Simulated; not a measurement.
# F on Cu(100): change of the work function, part 2 of 4

How does F on the hollow site change the work function of Cu(100) as the layer fills?

Plane-wave DFT, PBE, built-in PAW (the session's first sound run).

So far, work function, upper face (eV): step 2 (the clean slab) 4.57.

## 3. The covered slab, k-mesh 6×6×1, coverage 0.25 ML

System of this step: Cu16F (F/Cu(100)). The cell holds 17 atoms: 16 Cu and 1 F. Cell: a = 5.105 Å, b = 5.105 Å, c = 23.978 Å, α = 90.0°, β = 90.0°, γ = 90.0°. Vacuum lies along c.

The clean slab as it ended is repeated in the plane and the adsorbate is set on one face; the cell's size fixes the coverage, and the k-mesh shrinks with it to keep the sampling density about even. Adsorbate and upper layers relax, since the dipole depends on the height.

Input file input.yaml:

```yaml
crystal:
  lattice:
    - [5.1053109602, 0.0, 0.0]
    - [0.0, 5.1053109602, 0.0]
    - [0.0, 0.0, 23.9783933064]
  atoms:
    - { symbol: Cu, position: [0.25, 0.25, 0.3753379088] }
    - { symbol: Cu, position: [0.0, 0.0, 0.4506140116] }
    - { symbol: Cu, position: [0.25, 0.25, 0.5271967012] }
    - { symbol: Cu, position: [0.0, 0.0, 0.6012900521] }
    - { symbol: Cu, position: [0.25, 0.75, 0.3753379088] }
    - { symbol: Cu, position: [0.0, 0.5, 0.4506140116] }
    - { symbol: Cu, position: [0.25, 0.75, 0.5271967012] }
    - { symbol: Cu, position: [0.0, 0.5, 0.6012900521] }
    - { symbol: Cu, position: [0.75, 0.25, 0.3753379088] }
    - { symbol: Cu, position: [0.5, 0.0, 0.4506140116] }
    - { symbol: Cu, position: [0.75, 0.25, 0.5271967012] }
    - { symbol: Cu, position: [0.5, 0.0, 0.6012900521] }
    - { symbol: Cu, position: [0.75, 0.75, 0.3753379088] }
    - { symbol: Cu, position: [0.5, 0.5, 0.4506140116] }
    - { symbol: Cu, position: [0.75, 0.75, 0.5271967012] }
    - { symbol: Cu, position: [0.5, 0.5, 0.6012900521] }
    - { symbol: F, position: [0.25, 0.25, 0.6246620912] }
kpoints:
  mp_grid: { grid: [6, 6, 1] }
hamiltonian:
  xc: pbe
scf:
  occupations: { method: fermi_dirac, width: 0.1 }
  convergence: { dr2_threshold: 1.0e-08 }
efield:
  axis: 3
  dipole_correction: true
  ramp_position: 0.97
  ramp_width: 0.06
relax:
  f_tol: 0.02
  max_steps: 60
  constraints: [{ sites: [0, 1, 4, 5, 8, 9, 12, 13] }]
output:
  bader: true
  dos: { projected: true, e_range: [-8, 4] }
  write_potential: true
  write_density: true
  volumetric_format: npy
  elf: true
```

The run is started by

```bash
> dft run input.yaml --threads 4 --pin off --max-ram 12288MiB --backend cpu --events-out ev --progress --plain --runs-dir out
```

Numbers of over 12 decimals in the logs are rounded to 6 here.

Log:

```text
[...]
Crystal: 17 atoms, lattice volume = 624.978 Å³
Basis set: ecut = 420 eV, 12233 PW (Γ), exchange–correlation on 72×72×324 points (8 copies of the dense FFT grid, shifted against one another)
Bands: 187, of which v1, the nominal top of the filled ones, is band 156 counted from 1 (155 counted from 0)
Symmetry: 8 space group operations
[...]
k-points: 10 of 36
[...]
SCF iter   1: F=—  HF=-106804.634478 eV  |F-HF|=—  |Δ(HF+E_count)|=         —  Δρ=3.57e-3  dr2=3.74e-1  ethr=1.77e-3  p=0.121 e·Å  D=3.49e-2 V/Å  ΔV_dip=-0.84 eV  dr2_dipole=8.28e-2  V_vac-E_F(+/−)=3.65/4.49 eV  ⟨swp⟩=7.2  Hψ=7721  notcnv=0  defer=109
[...]
SCF iter  13: F=-106804.635683 eV  HF=-106804.635682 eV  |F-HF|=3.87e-8  |Δ(HF+E_count)|=   1.09e-7  Δρ=9.01e-7  dr2=4.15e-9  ethr=3.22e-12  p=0.072 e·Å  D=2.09e-2 V/Å  ΔV_dip=-0.50 eV  dr2_dipole=1.11e-12  V_vac-E_F(+/−)=4.05/4.55 eV  ⟨swp⟩=17.1  Hψ=14790  notcnv=0
SCF 1 converged in 13 iterations: F = -106804.635683 eV  dr2 = 4.15e-9
[...]
relax step   1: F+E_penalty+E_count = -106804.63568250 eV  Δ(F+E_penalty+E_count) = +0.000e0 eV  max|allowed force component| = 4.457e0 eV/Å  Δτ_max = 0.0000 Å  (13 SCF iters, accepted)
[...]
SCF iter  12: F=-106805.448393 eV  HF=-106805.448393 eV  |F-HF|=2.71e-8  |Δ(HF+E_count)|=   9.83e-8  Δρ=1.06e-6  dr2=5.20e-9  ethr=3.22e-12  p=0.047 e·Å  D=1.37e-2 V/Å  ΔV_dip=-0.33 eV  dr2_dipole=4.16e-11  V_vac-E_F(+/−)=4.23/4.56 eV  ⟨swp⟩=14.9  Hψ=13916  notcnv=0
SCF 2 converged in 12 iterations: F = -106805.448393 eV  dr2 = 5.20e-9
[...]
relax step   2: F+E_penalty+E_count = -106805.44839310 eV  Δ(F+E_penalty+E_count) = -8.127e-1 eV  max|allowed force component| = 3.278e0 eV/Å  Δτ_max = 0.1515 Å  (12 SCF iters, accepted)
SCF iter   1: F=—  HF=-106806.163632 eV  |F-HF|=—  |Δ(HF+E_count)|=         —  Δρ=5.00e-3  dr2=3.22e-1  ethr=1.05e-3  p=0.047 e·Å  D=1.37e-2 V/Å  ΔV_dip=-0.33 eV  dr2_dipole=8.26e-2  V_vac-E_F(+/−)=4.27/4.59 eV  ⟨swp⟩=4.3  Hψ=4602  notcnv=0  defer=155
[...]
SCF iter  13: F=-106806.108944 eV  HF=-106806.108944 eV  |F-HF|=3.29e-8  |Δ(HF+E_count)|=   2.60e-8  Δρ=8.15e-7  dr2=3.25e-9  ethr=3.22e-12  p=-0.004 e·Å  D=-1.21e-3 V/Å  ΔV_dip=0.03 eV  dr2_dipole=1.80e-11  V_vac-E_F(+/−)=4.58/4.55 eV  ⟨swp⟩=8.6  Hψ=11485  notcnv=0
SCF 3 converged in 13 iterations: F = -106806.108944 eV  dr2 = 3.25e-9
relax step   3: F+E_penalty+E_count = -106806.10894442 eV  Δ(F+E_penalty+E_count) = -6.606e-1 eV  max|allowed force component| = 1.685e0 eV/Å  Δτ_max = 0.1995 Å  (13 SCF iters, accepted)
[...]
relax step   4: F+E_penalty+E_count = -106806.33619939 eV  Δ(F+E_penalty+E_count) = -2.273e-1 eV  max|allowed force component| = 5.249e-1 eV/Å  Δτ_max = 0.1988 Å  (12 SCF iters, accepted)
[...]
relax step   5: F+E_penalty+E_count = -106806.39803475 eV  Δ(F+E_penalty+E_count) = -6.184e-2 eV  max|allowed force component| = 8.672e-2 eV/Å  Δτ_max = 0.2000 Å  (11 SCF iters, accepted)
SCF iter   1: F=—  HF=-106806.401667 eV  |F-HF|=—  |Δ(HF+E_count)|=         —  Δρ=1.13e-3  dr2=4.75e-3  ethr=1.31e-5  p=-0.105 e·Å  D=-3.03e-2 V/Å  ΔV_dip=0.73 eV  dr2_dipole=1.21e-4  V_vac-E_F(+/−)=5.26/4.54 eV  ⟨swp⟩=3.0  Hψ=4207  notcnv=0  defer=182
[...]
SCF iter  10: F=-106806.400451 eV  HF=-106806.400451 eV  |F-HF|=4.12e-8  |Δ(HF+E_count)|=   7.51e-8  Δρ=1.01e-6  dr2=4.81e-9  ethr=3.22e-12  p=-0.105 e·Å  D=-3.04e-2 V/Å  ΔV_dip=0.73 eV  dr2_dipole=1.23e-11  V_vac-E_F(+/−)=5.26/4.54 eV  ⟨swp⟩=13.6  Hψ=13603  notcnv=0
SCF 6 converged in 10 iterations: F = -106806.400451 eV  dr2 = 4.81e-9
relax step   6: F+E_penalty+E_count = -106806.40045064 eV  Δ(F+E_penalty+E_count) = -2.416e-3 eV  max|allowed force component| = 1.022e-2 eV/Å  Δτ_max = 0.0172 Å  (10 SCF iters, accepted)
NSCF: frozen V_eff on 10 k-points
[...]
SCF converged after 10 iterations
Free energy (F): -106806.400451 eV
[...]
Internal energy: -106806.199453 eV  (E = F + TS)
E sigma→0 (E₀):  -106806.299952 eV
Entropy (-TS):   -0.200997 eV (-11.823 meV/atom)
Fermi energy:    1.835611 eV
Dipole field:    D = -0.030408 V/Å  (p = -0.105024 e·Å, saw-weighted, corrected)
Work function:   Φ+ = 5.2649 eV   Φ− = 4.5358 eV
[...]
--- Forces (eV/Å), atoms counted from 1 ---
  atom   1  Cu     0.00000000     0.00000000     0.14907008
  atom   2  Cu    -0.05501499    -0.05501499    -0.11501959
  atom   3  Cu     0.00000000     0.00000000    -0.00548344
  atom   4  Cu     0.00023169     0.00023169    -0.00133746
  atom   5  Cu     0.00000000     0.00000000     0.11226446
  atom   6  Cu    -0.05501499     0.05501499    -0.11501959
  atom   7  Cu     0.00000000     0.00000000    -0.00204584
  atom   8  Cu     0.00023169    -0.00023169    -0.00133746
  atom   9  Cu     0.00000000     0.00000000     0.11226446
  atom  10  Cu     0.05501499    -0.05501499    -0.11501959
  atom  11  Cu     0.00000000     0.00000000    -0.00204584
  atom  12  Cu    -0.00023169     0.00023169    -0.00133746
  atom  13  Cu     0.00000000     0.00000000     0.10830767
  atom  14  Cu     0.05501499     0.05501499    -0.11501959
  atom  15  Cu     0.00000000     0.00000000    -0.01022260
  atom  16  Cu    -0.00023169    -0.00023169    -0.00133746
  atom  17  F      0.00000000     0.00000000     0.00331649
  max |Σ_I F_I| component: 2.76e-6 eV/Å
--- Band table (eV; the first three rows and the last of 10) ---
  k-point 0: bands = [... 152 lower, 1.5183, 1.5598, 1.5598, 1.5856, 1.8059, 1.8091, 1.8091, 2.7803, ... 27 higher]
  k-point 1: bands = [... 152 lower, 0.7875, 1.7379, 1.7579, 1.8279, 2.0785, 2.1564, 2.8179, 3.3113, ... 27 higher]
  k-point 2: bands = [... 152 lower, 0.6863, 1.7309, 2.1277, 2.1333, 2.5093, 2.8439, 3.2837, 3.2946, ... 27 higher]
  k-point 9: bands = [... 152 lower, 0.7187, 0.9750, 0.9750, 1.0966, 2.1584, 2.4577, 2.4577, 2.7645, ... 27 higher]
--- Relaxed structure (6 steps of the walk, 6 accepted, 0 SCFs on fresh bases) ---
  F+E_penalty+E_count = -106806.40045064 eV   max|allowed force component| = 1.022e-2 eV/Å
  atoms:
    - { symbol: Cu, position: [0.25, 0.25, 0.3753379088] }
    - { symbol: Cu, position: [0.0, 0.0, 0.4506140116] }
    - { symbol: Cu, position: [0.25, 0.25, 0.525456] }
    - { symbol: Cu, position: [-0.00280292, -0.00280292, 0.602085] }
    - { symbol: Cu, position: [0.25, 0.750000, 0.3753379088] }
    - { symbol: Cu, position: [0.0, 0.5, 0.4506140116] }
    - { symbol: Cu, position: [0.25, 0.750000, 0.527452] }
    - { symbol: Cu, position: [-0.00280292, 0.502803, 0.602085] }
    - { symbol: Cu, position: [0.750000, 0.25, 0.3753379088] }
    - { symbol: Cu, position: [0.5, 0.0, 0.4506140116] }
    - { symbol: Cu, position: [0.750000, 0.25, 0.527452] }
    - { symbol: Cu, position: [0.502803, -0.00280292, 0.602085] }
    - { symbol: Cu, position: [0.750000, 0.750000, 0.3753379088] }
    - { symbol: Cu, position: [0.5, 0.5, 0.4506140116] }
    - { symbol: Cu, position: [0.750000, 0.750000, 0.529345] }
    - { symbol: Cu, position: [0.502803, 0.502803, 0.602085] }
    - { symbol: F, position: [0.25, 0.25, 0.655505] }
--- Bader charges: 17 sites ---
  site symbol  charge [e]  shift [e]
     0     Cu     -0.0175     0.0002
     1     Cu      0.0204     0.0002
     2     Cu      0.0084     0.0001
     3     Cu      0.1557     0.0000
     4     Cu     -0.0184     0.0002
     5     Cu      0.0204     0.0002
     6     Cu      0.0182     0.0002
     7     Cu      0.1557     0.0000
     8     Cu     -0.0184     0.0002
     9     Cu      0.0204     0.0002
    10     Cu      0.0182     0.0002
    11     Cu      0.1557     0.0000
    12     Cu     -0.0285     0.0002
    13     Cu      0.0204     0.0002
    14     Cu      0.0406     0.0005
    15     Cu      0.1557     0.0000
    16      F     -0.7070     0.0007
  estimated error of the sums over rays = 2.9e-4 e
```

Elapsed: 3.9 min, on 4 threads of Intel Xeon Platinum 8124M at 3.00GHz (Skylake/Cascade Lake), shared host; peak memory 3.1 GiB; 15 min of CPU time.

This run has no spin polarisation although its electron count is odd.

The steps of the relaxation:

```tsv
step	energy less that of the first step (eV)	largest force component (eV/Å)
1	0.0000	4.4567
2	-0.8127	3.2777
3	-1.4733	1.6854
4	-1.7005	0.5249
5	-1.7624	0.0867
6	-1.7648	0.0102
```

Forces are held to the 8 operations that the run works with; a distortion that breaks them can't arise in this run.

The atoms that moved most (Å):

```tsv
atom	dx	dy	dz	length
F17	0.000	0.000	0.740	0.740
Cu15	0.000	0.000	0.052	0.052
Cu3	0.000	0.000	-0.042	0.042
Cu16	0.014	0.014	0.019	0.028
Cu8	-0.014	0.014	0.019	0.028
Cu12	0.014	-0.014	0.019	0.028
Cu4	-0.014	-0.014	0.019	0.028
Cu11	0.000	0.000	0.006	0.006
```

Final coordinates:

```xyz
17
Lattice="5.1053 0.0000 0.0000 0.0000 5.1053 0.0000 0.0000 0.0000 23.9784" Properties=species:S:1:pos:R:3
Cu    1.2763    1.2763    9.0000
Cu    0.0000    0.0000   10.8050
Cu    1.2763    1.2763   12.5996
Cu   -0.0143   -0.0143   14.4370
Cu    1.2763    3.8290    9.0000
Cu    0.0000    2.5527   10.8050
Cu    1.2763    3.8290   12.6474
Cu   -0.0143    2.5670   14.4370
Cu    3.8290    1.2763    9.0000
Cu    2.5527    0.0000   10.8050
Cu    3.8290    1.2763   12.6474
Cu    2.5670   -0.0143   14.4370
Cu    3.8290    3.8290    9.0000
Cu    2.5527    2.5527   10.8050
Cu    3.8290    3.8290   12.6929
Cu    2.5670    2.5670   14.4370
F     1.2763    1.2763   15.7179
```

Numbers from this step:

```yaml
energy_at_zero_smearing: -106806.3000 eV
work_function_upper_face: 5.265 eV
work_function_lower_face: 4.536 eV
dipole_along_the_normal: -0.1050 e·Å
step_between_the_vacuum_levels: 0.7292 eV
```

Running mean over 1.805 Å of the planar mean; the ramp of the sawtooth is left out. Electron's electrostatic potential energy less the Fermi level against z:

```tsv
z (Å)	electron's electrostatic potential energy less the Fermi level (eV)
3	4.54
4	4.54
5	4.53
6	4.50
7	4.06
8	-1.46
9	-8.31
10	-8.73
11	-8.72
12	-8.48
13	-8.80
14	-8.75
15	-6.54
16	2.18
17	4.92
18	5.25
19	5.26
20	5.26
21	5.26
```

The density of states has structure finer than the step of the table below, so its rows give means over 0.25 eV, whole bins alone (the curve runs from -8 to 1.98 eV). Peaks (eV: height): -2.890: 71.7, -2.800: 94.3, -2.530: 63.1, -2.290: 85.8, -2.080: 69.4, -1.590: 101, -1.470: 83.6.

Table of density of states by energy, zero at the Fermi level; means over each step:

energy (eV), density of states (states/eV a cell) and a bar:
```
    -7.75          1 
    -7.50          1 
    -7.25          1 
    -7.00          3 #
    -6.75          3 #
    -6.50          2 
    -6.25          3 #
    -6.00          5 #
    -5.75          5 ##
    -5.50         11 ####
    -5.25          9 ###
    -5.00          7 ###
    -4.75         12 ####
    -4.50         15 ######
    -4.25         21 ########
    -4.00         40 ###############
    -3.75         29 ###########
    -3.50         35 #############
    -3.25         41 ################
    -3.00         42 ################
    -2.75         64 #########################
    -2.50         44 #################
    -2.25         63 #########################
    -2.00         61 ########################
    -1.75         76 ##############################
    -1.50         73 #############################
    -1.25         19 #######
    -1.00          9 ###
    -0.75          5 ##
    -0.50          5 ##
    -0.25          6 ##
     0.00          5 ##
     0.25          7 ##
     0.50          5 ##
     0.75          4 #
     1.00          4 #
     1.25          3 #
     1.50          6 ##
     1.75          6 ##
```

Projected DOS per atom over height of the atomic layer and energy from the Fermi level. Layers: Cu4 Cu4 Cu4 Cu4 F from below.

Ten even steps from '_' (0.0 states/eV) to '@' (5.7 states/eV), each cell a mean:
```
__________
__________
__________
__________
__________
__________
______..__
++====%%..
@@**++%%__
%%====**__
++****++__
--====--__
::--==::__
..====....
__::..__..
________--
________%%
________::
__________
__________
__________
__________
```
Columns: height of the atomic layer (Å) from 9 to 15.7 (not evenly spaced); rows upwards: energy from the Fermi level (eV) from -7.96 to 1.95.

Valence density in the ca plane at fractional y = 0.250, with atoms of Cu and F within 0.2 Å of it. It is the smooth field of the valence electrons, not physical close to the nuclei.

Ten steps, logarithmic in the rise over the least value, from '0' (0 e/Å³) to '9' (43 e/Å³), each cell a mean:
```
00001111000000111100000000000000000000000000
00013442100001344210000000000000000000000000
00026984100002698410000000000000000000000000
00026995100002699510000000000000000000000000
00014763100001476310000000000000000000000000
00001221000001122100000000000000000000000000
00000110001100011000000000000000000000000000
00001111000000111100000110000000000000000000
00013442100001344210001332000000000000000000
00026984100002698310013564100000000000000000
00026995100003798410013665200000000000000000
00014763100002576210002453100000000000000000
00001221000001122100001111000000000000000000
00000110001100011000000000000000000000000000
```
Columns run along c (16.0 Å, from fractional 0.30 to 0.96 of the cell), rows up along a (5.1 Å). Atoms in or near the plane, at fractional coordinates: Cu at (0.38, 0.25), Cu at (0.53, 0.25), Cu at (0.38, 0.75), Cu at (0.53, 0.75), F at (0.66, 0.25).

ELF in the ca plane at fractional y = 0.250, with atoms of Cu and F within 0.2 Å of it. It is the smooth field of the valence electrons, not physical close to the nuclei.

Values, 8 rows by 16 columns, each cell a mean:
```
0.12 0.19 0.20 0.24 0.24 0.19 0.22 0.22 0.11 0.02 0.00 0.00 0.00 0.00 0.00 0.00
0.11 0.31 0.43 0.21 0.20 0.49 0.25 0.26 0.15 0.02 0.00 0.00 0.00 0.00 0.00 0.00
0.11 0.25 0.33 0.22 0.21 0.37 0.23 0.26 0.14 0.02 0.00 0.00 0.00 0.00 0.00 0.00
0.13 0.20 0.22 0.24 0.26 0.20 0.24 0.21 0.10 0.04 0.01 0.00 0.00 0.00 0.00 0.00
0.12 0.18 0.20 0.24 0.24 0.20 0.22 0.16 0.42 0.42 0.06 0.00 0.00 0.00 0.00 0.00
0.11 0.31 0.43 0.21 0.20 0.51 0.23 0.16 0.69 0.71 0.13 0.00 0.00 0.00 0.00 0.00
0.11 0.25 0.33 0.22 0.21 0.38 0.21 0.16 0.68 0.67 0.11 0.00 0.00 0.00 0.00 0.00
0.13 0.20 0.22 0.24 0.26 0.20 0.24 0.17 0.26 0.26 0.03 0.00 0.00 0.00 0.00 0.00
```
Columns run along c (16.0 Å, from fractional 0.30 to 0.96 of the cell), rows up along a (5.1 Å). Atoms in or near the plane, at fractional coordinates: Cu at (0.38, 0.25), Cu at (0.53, 0.25), Cu at (0.38, 0.75), Cu at (0.53, 0.75), F at (0.66, 0.25).

Electrostatic potential energy in the ca plane at fractional y = 0.250, with atoms of Cu and F within 0.2 Å of it. With pseudopotentials it is smooth inside the atoms' cores, unlike the true potential.

Ten even steps from '0' (-49 eV) to '9' (7 eV), each cell a mean:
```
99998888998999888899889999999999999999999999
99985236899998533689999999999999999999999999
99961003899996100389999999999999999999999999
99961003799996100279999999999999999999999999
99973115899997311589999999999999999999999999
99987668999998766899999999999999999999999999
99999889998899988999889999999999999999999999
99998888998999888899889999999999999999999999
99985236899998523789999768999999999999999999
99961003899986100489997214999999999999999999
99961003799985000389996113999999999999999999
99973115899997301589998436999999999999999999
99987668999998766899999999999999999999999999
99999889998899988999889999999999999999999999
```
Columns run along c (16.0 Å, from fractional 0.30 to 0.96 of the cell; values clipped at the 3rd and 97th percentile), rows up along a (5.1 Å). Atoms in or near the plane, at fractional coordinates: Cu at (0.38, 0.25), Cu at (0.53, 0.25), Cu at (0.38, 0.75), Cu at (0.53, 0.75), F at (0.66, 0.25).

The relaxation took 6 steps and lowered the energy by 1.8 eV; the largest force on the free atoms ends at 0.010 eV/Å.

By hand: a sheet of dipoles makes a step −p/(ε₀A) in the electron's potential. With e/ε₀ = 180.95 V·Å, p = -0.1050 e·Å and A = 26.06 Å², that is −180.95 × (-0.1050) / 26.06 = +0.729 eV, and the two vacuum levels of the run differ by +0.729 eV.

The covered face has 5.26 eV, +0.69 eV against the clean one; the bare back face has moved by -0.05 eV, a measure of how thin the slab is.

(Continued in part 3 of 4.)

[Logs are printed without paths, hosts, clocks, repeated set-up lines and the standing remarks that a program may print on its own settings, such as how far it seeks lower states.]

[Hosts, paths, dates, database ids (printed as entryN), source tags and the programs' standing remarks are cut or masked in the printed files.]

[Maps of the electrostatic potential energy from the program leave out the sawtooth potential of an applied field or a dipole correction, so their vacuum need not be flat; planar profiles and work functions include it.]

[The density of states shown here was stored with 400 of the rows of the run's finer table, so its peaks can read low, often by over a quarter, or be missed, and its means over a window can be off by a tenth or more.]
